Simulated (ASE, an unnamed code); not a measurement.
# h-BN/1T-TaS2 heterobilayer (59 atoms): cheaper and dearer calculations compared

One fixed geometry of h-BN/1T-TaS2 heterobilayer (59 atoms) is solved on a ladder of settings. A setting counts as converged where the r.m.s. difference of forces stays under 1 % of the r.m.s. force.

Program: the unnamed code. Level of theory: Kohn-Sham DFT, PBE+D4, PAW (set soft_2), plane waves. Results are calculated unless marked as measured.

Report form: the programs' logs are mostly left out.

## 1. The starting structure

The cell holds 59 atoms: 16 B, 16 N, 9 Ta and 18 S. Cell: a = 10.048 Å, b = 10.048 Å, c = 18.370 Å, α = 90.0°, β = 90.0°, γ = 120.0°. It derives from BN and TaS2. 16 cells of h-BN (a = 2.504 Å, strained +0.32 %) and 9 cells of 1T-TaS2 (a = 3.36 Å, -0.32 %) on one hexagonal cell, twist 0.00 deg; facing planes 3.31 Å apart; 12 Å of vacuum; displaced by a Gaussian of 0.01 Å. Regions: layer 1, 32 atoms (16 B and 16 N); layer 2, 27 atoms (9 Ta and 18 S). Vacuum lies along c.

As a file:

```xyz
59
Lattice="10.0480 0.0000 0.0000 -5.0240 8.7018 0.0000 0.0000 0.0000 18.3700" Properties=species:S:1:pos:R:3
B     0.0053    1.4571    5.9916
N     1.2570    0.7374    6.0213
B    -1.2765    3.6251    5.9910
N    -0.0085    2.9020    5.9952
B    -2.5106    5.8075    6.0044
N    -1.2426    5.0759    5.9938
B    -3.7820    7.9672    5.9967
N    -2.5279    7.2489    5.9899
B     2.5078    1.4552    5.9914
N     3.7774    0.7243    6.0026
B     1.2688    3.6345    6.0022
N     2.5174    2.9047    6.0180
B     0.0026    5.7984    6.0039
N     1.2651    5.0797    5.9912
B    -1.2636    7.9730    5.9943
N    -0.0024    7.2704    6.0053
B     5.0108    1.4536    6.0053
N     6.2709    0.7429    6.0077
B     3.7626    3.6240    5.9781
N     5.0204    2.9182    6.0053
B     2.5202    5.7949    6.0017
N     3.7594    5.0807    6.0009
B     1.2521    7.9718    6.0048
N     2.5058    7.2531    5.9872
B     7.5281    1.4586    6.0121
N     8.7947    0.7310    6.0031
B     6.2842    3.6064    6.0007
N     7.5273    2.9048    6.0114
B     5.0166    5.7885    5.9875
N     6.2945    5.0868    6.0026
B     3.7633    7.9749    6.0276
N     5.0154    7.2576    5.9877
Ta    5.9003    1.6353   10.8468
S     5.8924    3.5671    9.3189
S     7.5680    2.5893   12.3696
Ta    4.2164    4.5419   10.8238
S     4.2231    6.4669    9.3182
S     5.8983    5.4921   12.3581
Ta    2.5508    7.4488   10.8453
S     7.5686    0.6874    9.3108
S     4.2183    8.4232   12.3643
Ta   -0.8038    1.6601   10.8352
S    -0.8068    3.5855    9.3143
S     0.8618    2.6180   12.3685
Ta   -2.4732    4.5510   10.8287
S    -2.4714    6.4844    9.2969
S    -0.8162    5.5098   12.3573
Ta   -4.1710    7.4408   10.8302
S     0.8685    0.6739    9.3066
S    -2.4909    8.4096   12.3816
Ta    2.5424    1.6493   10.8343
S     2.5446    3.5842    9.3110
S     4.2159    2.5905   12.3715
Ta    0.8713    4.5532   10.8355
S     0.8715    6.5014    9.3134
S     2.5548    5.5221   12.3494
Ta   -0.8058    7.4499   10.8146
S     4.2179    0.6565    9.3132
S     0.8785    8.4048   12.3693
```

What the set-up can't give: Beside vacuum, support functions can miss their usual error bounds without a warning. The electron count is odd and the run has no spin polarisation. No spin–orbit coupling is included, so levels derived from the heavy atoms are approximate.

## 2. Plane-wave single point

The first run fixes the reference, at a cutoff of 420 eV.

Input file input.yaml:

```yaml
crystal:
  lattice:
    - [10.048, 0.0, 0.0]
    - [-5.024, 8.70182, 0.0]
    - [0.0, 0.0, 18.37]
  atoms:
    - { symbol: B, position: [0.08425, 0.16745, 0.32616] }
    - { symbol: "N", position: [0.16747, 0.08474, 0.32778] }
    - { symbol: B, position: [0.08125, 0.41659, 0.32613] }
    - { symbol: "N", position: [0.1659, 0.33349, 0.32636] }
    [... 49 atom lines left out ...]
    - { symbol: Ta, position: [0.34834, 0.52325, 0.58985] }
    - { symbol: S, position: [0.4603, 0.74713, 0.50699] }
    - { symbol: S, position: [0.57155, 0.63459, 0.67226] }
    - { symbol: Ta, position: [0.34787, 0.85613, 0.58871] }
    - { symbol: S, position: [0.4575, 0.07544, 0.50698] }
    - { symbol: S, position: [0.57037, 0.96587, 0.67334] }
kpoints:
  mp_grid: { grid: [2, 2, 1] }
hamiltonian:
  xc: pbe
  dispersion: d4
scf:
  occupations: { method: fermi_dirac, width: 0.025 }
output:
  forces: true
  populations: true
  dos:
    method: { smearing: { sigma: 0.15 } }
    de: 0.1
    projected:
      site_lists:
        B: [B]
        "N": ["N"]
        S: [S]
        Ta: [Ta]
        layer_1: [0, 1, 2, 3, 4, 5, 6, 7, 8, 9, 10, 11, 12, 13, 14, 15, 16, 17, 18, 19, 20, 21, 22, 23, 24, 25, 26, 27, 28, 29, 30, 31]
        layer_2: [32, 33, 34, 35, 36, 37, 38, 39, 40, 41, 42, 43, 44, 45, 46, 47, 48, 49, 50, 51, 52, 53, 54, 55, 56, 57, 58]
  eigenvalues: true
  bader: true
  write_density: true
  write_potential: true
  volumetric_format: npy
```

The run is started by

```sh
$ dft run input.yaml --threads 4 --pin off --max-ram 8192MiB --backend cpu --events-out ev --progress --plain --runs-dir out
```

Run time: 3.7 min. Hardware: 4 threads of Arm Neoverse V2, shared host; peak memory 6.6 GiB; 15 min of CPU time.

The program notes that the exchange-correlation potential is rough where the density is thin.

Numbers from this run:

```
free energy                             : -114344.6325 eV
free energy per atom                    : -1938.0446 eV/atom
SCF cycles                              : 15
r.m.s. force component                  : 0.3149 eV/Å
longest force                           : 1.426 eV/Å
Fermi energy                            : 2.142 eV
levels partly filled by over 2 per cent : 14
spilling of the projection              : 0.008124
```

The r.m.s. force component of 0.31 eV/Å sets the scale for the differences below.

## 3. Γ point alone

Dropping to Γ tests how far the cell itself samples the zone.

Changes to input.yaml since step 2:

```diff
@@ -8,3 +8,3 @@
 kpoints:
-  mp_grid: { grid: [2, 2, 1] }
+  mp_grid: { grid: [1, 1, 1] }
 hamiltonian:
@@ -29,5 +29 @@
   eigenvalues: true
-  bader: true
-  write_density: true
-  write_potential: true
-  volumetric_format: npy
```

Run time: 15 s. Hardware: 4 threads; peak memory 1.6 GiB.

Forces differ from the reference by 144 meV/Å r.m.s., 46 % of their size, far over a tolerance of 1 %; the energy by +12 meV/atom. The setting is coarser than the default on purpose.

## 4. Cutoff 600 eV

The basis is enlarged, to see how much basis error the reference still holds. It goes from 420 to 600 eV.

Changes to input.yaml since step 3:

```diff
@@ -8,3 +8,3 @@
 kpoints:
-  mp_grid: { grid: [1, 1, 1] }
+  mp_grid: { grid: [2, 2, 1] }
 hamiltonian:
@@ -16,3 +16,3 @@
   forces: true
-  populations: true
+  populations: intrinsic
   dos:
@@ -29 +29,3 @@
   eigenvalues: true
+basis:
+  ecutwfc: "600 eV"
```

Run time: 1.9 min. Hardware: 4 threads; peak memory 5.6 GiB.

The program notes that it cut back its work space to fit the memory limit.

Forces differ from the reference by 0.16 meV/Å r.m.s., 0.051 % of their size, well within a tolerance of 1 %; the energy by -1.9 meV/atom.

## 5. Cutoff 350 eV

A lower cutoff means fewer plane waves; the question is what that does to the forces. It goes from 420 to 350 eV.

Changes to input.yaml since step 4:

```diff
@@ -16,5 +16,5 @@
   forces: true
-  populations: intrinsic
+  populations: true
   dos:
-    method: { smearing: { sigma: 0.15 } }
+    method: { smearing: { sigma: 0.08 } }
     de: 0.1
@@ -30,2 +30,2 @@
 basis:
-  ecutwfc: "600 eV"
+  ecutwfc: "350 eV"
```

The job ended after 50 s (4 threads; peak memory 5.3 GiB).

The program notes that the cutoff lies under the one recommended for these potentials.

Forces differ from the reference by 3.1 meV/Å r.m.s., 0.98 % of their size, within a tolerance of 1 %; the energy by +19 meV/atom.

## 6. Functional revPBE+D4

This functional strengthens the gradient correction of exchange, which tends to weaken binding against PBE. Besides, the parameters of the dispersion term change with the functional.

This step: Kohn-Sham DFT, revPBE+D4, PAW (set soft_2), plane waves (unnamed code).

Changes to input.yaml since step 5:

```diff
@@ -10,3 +10,3 @@
 hamiltonian:
-  xc: pbe
+  xc: revpbe
   dispersion: d4
@@ -16,3 +16,3 @@
   forces: true
-  populations: true
+  populations: intrinsic
   dos:
@@ -29,3 +29 @@
   eigenvalues: true
-basis:
-  ecutwfc: "350 eV"
```

Run time: 64 s. Hardware: 4 threads; peak memory 6.6 GiB.

Forces differ from the reference by 20 meV/Å r.m.s., 6.5 % of their size.

## 7. Support functions medium

The cell is solved in localised support functions.

This step: Kohn-Sham DFT, PBE+D4, PAW (set soft_2), localised support functions (medium) (unnamed code).

input.yaml, the sections that differ from step 6:

```yaml
hamiltonian:
  xc: pbe
  dispersion: d4
scf:
  occupations: { method: fermi_dirac, width: 0.025 }
  eigensolver: { kind: { support_functions: { accuracy: medium } } }
  mixing: { beta: 0.4 }
  max_iter: 150
output:
  forces: true
# crystal, kpoints: as in step 6
```

It took 92 s on 4 threads; peak memory 3 GiB.

The program notes that the band table was not solved further than the SCF left it and it switched symmetry off.

Keys that differ from the reference: support_functions.accuracy = "medium", scf.max_iter = 150 and scf.mixing.beta = 0.4.

Forces differ from the reference by 0.54 meV/Å r.m.s., 0.17 % of their size, well within a tolerance of 1 %; the energy by -2.2 meV/atom.

## 8. Dispersion D3(BJ)+ATM

One dispersion term is swapped for another; the reference holds D4. Such a term doesn't depend on the density, so the levels stay.

This step: Kohn-Sham DFT, PBE+D3(BJ) with three-body term, PAW (set soft_2), plane waves (unnamed code).

input.yaml, the sections that differ from step 7:

```yaml
hamiltonian:
  xc: pbe
  dispersion: d3bjatm
scf:
  occupations: { method: fermi_dirac, width: 0.025 }
output:
  forces: true
  populations: true
  dos:
    method: { smearing: { sigma: 0.1 } }
    de: 0.1
    projected:
      site_lists:
        B: [B]
        "N": ["N"]
        S: [S]
        Ta: [Ta]
        layer_1: [0, 1, 2, 3, 4, 5, 6, 7, 8, 9, 10, 11, 12, 13, 14, 15, 16, 17, 18, 19, 20, 21, 22, 23, 24, 25, 26, 27, 28, 29, 30, 31]
        layer_2: [32, 33, 34, 35, 36, 37, 38, 39, 40, 41, 42, 43, 44, 45, 46, 47, 48, 49, 50, 51, 52, 53, 54, 55, 56, 57, 58]
  eigenvalues: true
# crystal, kpoints: as in step 7
```

The job ended after 62 s (4 threads; peak memory 6.6 GiB; 4 min of CPU time).

Forces differ from the reference by 4.9 meV/Å r.m.s., 1.5 % of their size.

## 9. All settings compared

Each row is set against the plane-wave reference (Kohn-Sham DFT, PBE+D4, PAW (set soft_2), plane waves; r.m.s. force component 0.315 eV/Å). Energies are set beside the reference only for runs with its functional, potentials and electron count. Times are for 4 threads of Arm Neoverse V2, shared host. The reference's time includes Bader charges, the DOS and grids, which some other runs skip.

```csv
run,"Δ force, r.m.s. (meV/Å)",share of r.m.s. force (%),Δ energy (meV/atom),cycles,time,host memory (GiB)
reference,-,-,-,15,3.7 min,6.6
Γ point alone,144,45.7,11.6,17,15 s,1.6
cutoff 600 eV,0.161,0.0511,-1.92,15,1.9 min,5.6
cutoff 350 eV,3.09,0.982,18.5,15,50 s,5.3
functional revPBE+D4,20.4,6.48,-,15,64 s,6.6
support functions medium,0.536,0.170,-2.22,15,92 s,3.0
dispersion D3(BJ)+ATM,4.88,1.55,-,15,62 s,6.6
```

## 10. The reference in detail

The comparisons rest on this run, so its electronic structure is set out here.

Length of the force by element:

```csv
element,coordination,atoms,mean length of the force (eV/Å),spread,least,most
B,all,16,0.679,0.265,0.285,1.43
N,all,16,0.655,0.256,0.233,1.14
S,all,18,0.177,0.075,0.0239,0.315
Ta,all,9,0.188,0.132,0.0435,0.474
```

Löwdin charges by element (they lack the spilled electrons, 0.049 e an atom on average):

```csv
element,coordination,atoms,mean charge (e),spread,least,most
B,all,16,0.408,0.0027,0.403,0.412
N,all,16,-0.346,8.0e-4,-0.347,-0.345
S,all,18,-0.189,0.0075,-0.210,-0.177
Ta,all,9,0.587,0.0046,0.579,0.592
```

By region:

```csv
region,atoms,mean length of the force (eV/Å)
layer 1,32,0.667
layer 2,27,0.18
```

Bader charges by element:

```csv
element,coordination,atoms,mean Bader charge (e),spread,least,most
B,all,16,2.22,0.0028,2.21,2.22
N,all,16,-2.21,0.0077,-2.23,-2.20
S,all,18,-0.922,0.0035,-0.927,-0.915
Ta,all,9,1.84,0.004,1.83,1.84
```

Density of states as counts of states in windows of 1 eV (from the Fermi level), total and the larger projections:

```csv
from (eV),to (eV),total,layer 2,layer 1,S p,Ta d,N p,B p
-18,-17,6.2,0.0,6.1,0.0,0.0,0.3,1.4
-17,-16,8.7,0.0,8.6,0.0,0.0,0.4,2.7
-16,-15,13.1,0.1,12.8,0.0,0.0,0.2,4.8
-15,-14,3.7,3.6,0.0,0.1,0.0,0.0,0.0
-14,-13,24.7,24.6,0.1,0.5,3.2,0.0,0.1
-13,-12,7.5,7.5,0.0,0.1,0.6,0.0,0.0
-12,-11,0.0,0.0,0.0,0.0,0.0,0.0,0.0
-11,-10,0.9,0.0,0.9,0.0,0.0,0.6,0.1
-10,-9,9.8,0.0,9.7,0.0,0.0,6.4,1.5
-9,-8,5.9,0.0,5.8,0.0,0.0,3.8,1.0
-8,-7,11.2,0.4,10.7,0.2,0.1,7.0,1.8
-7,-6,19.8,9.8,9.8,5.8,2.5,6.2,2.6
-6,-5,39.6,21.0,18.1,14.2,4.9,11.8,5.4
-5,-4,35.8,24.2,11.2,15.9,7.1,7.5,3.6
-4,-3,41.0,27.7,12.8,19.0,7.4,9.2,3.4
-3,-2,31.0,18.8,11.9,16.9,1.3,9.6,2.2
-2,-1,10.9,6.4,4.3,3.6,2.6,4.0,0.3
-1,0,8.1,7.8,0.0,2.5,5.0,0.0,0.0
0,1,12.5,12.1,0.1,4.0,8.0,0.0,0.0
1,2,16.7,16.1,0.1,4.1,11.8,0.0,0.0
2,3,14.3,14.0,0.0,1.6,11.7,0.0,0.0
3,4,24.1,14.6,7.1,5.5,8.5,0.7,6.2
4,5,27.0,12.4,7.6,4.4,6.4,1.3,5.8
```

Between -26 and -18 eV lie 4 more states.

The stored curve holds about 282 of the 353 electrons; the rest, give or take the few that broadening carries across the Fermi level, lie in deeper levels below its range.

The levels nearest the highest filled one (over half full), pooled over k-points and spins:

```csv
level less the highest filled one (eV),occupation
-0.232,2
-0.228,2
-0.223,2
-0.221,2
-0.218,2
0,1.02
0.008,0.858
0.0243,0.563
0.0263,0.53
0.0313,0.456
0.0314,0.455
0.0338,0.422
```

Planar average of the electrostatic potential energy along the normal, with the Fermi level as zero, after a running mean with a triangular window 4 Å wide at its base:

```csv
height (Å),potential energy (eV)
0.0,4.77
0.6,4.76
1.0,4.75
1.6,4.73
2.1,4.72
2.6,4.69
3.1,4.62
3.7,4.14
4.1,2.69
4.7,-0.86
5.1,-3.85
5.7,-7.11
6.3,-6.96
6.8,-4.67
7.3,-1.53
7.8,-0.05
8.4,-0.53
8.8,-2.70
9.4,-6.20
9.8,-8.40
10.4,-10.44
10.9,-10.93
11.5,-9.74
11.9,-7.97
12.5,-4.78
13.1,-1.17
13.5,1.08
14.1,3.25
14.5,4.23
15.1,4.74
15.6,4.81
16.2,4.82
16.6,4.81
17.2,4.80
17.6,4.79
18.2,4.77
```

Electrostatic potential energy in the ca plane at fractional y = 0.075, with atoms of N and S within 0.2 Å of it. With pseudopotentials it is smooth inside the atoms' cores, unlike the true potential.

Values in eV, 13 rows by 16 columns, each cell a mean:
```
  7   7   7   7   0 -20   6   6   2 -10  -5   2   7   7   7   7
  7   7   7   7   0 -20   6  -1 -10  -2   2   5   7   7   7   7
  7   7   7   7   4  -1   5 -15 -27   2   5   6   7   7   7   7
  7   7   7   7   2 -13   6  -4 -15  -1   3   5   7   7   7   7
  7   7   7   7  -2 -25   6   6   1 -11  -4   3   7   7   7   7
  7   7   7   7   4  -3   6   3  -3  -6  -1   4   7   7   7   7
  7   7   7   7   3  -7   6 -12 -25   1   5   6   7   7   7   7
  7   7   7   7  -3 -27   6 -10 -23   1   4   6   7   7   7   7
  7   7   7   7   3  -7   6   4  -1  -7  -1   4   7   7   7   7
  7   7   7   7   4  -3   6   5   1  -9  -3   3   7   7   7   7
  7   7   7   7  -1 -26   6  -7 -19   0   4   6   7   7   7   7
  7   7   7   7   2 -14   6 -14 -26   1   5   6   7   7   7   7
  7   7   7   7   4  -1   6   1  -6  -3   1   5   7   7   7   7
```
Columns run along c (18.4 Å; values clipped at the 3rd and 97th percentile), rows up along a (10.0 Å). Atoms in or near the plane, at fractional coordinates: N at (0.33, 0.17), N at (0.33, 0.42), N at (0.33, 0.67), N at (0.33, 0.92), S at (0.51, 0.79), S at (0.51, 0.13), S at (0.51, 0.46).

[end of part 1 of 2]

[Logs are printed without paths, hosts, clocks, repeated set-up lines and the standing remarks that a program may print on its own settings, such as how far it seeks lower states.]

[Hosts, paths, dates, database ids (printed as entryN), source tags and the programs' standing remarks are cut or masked in the printed files.]
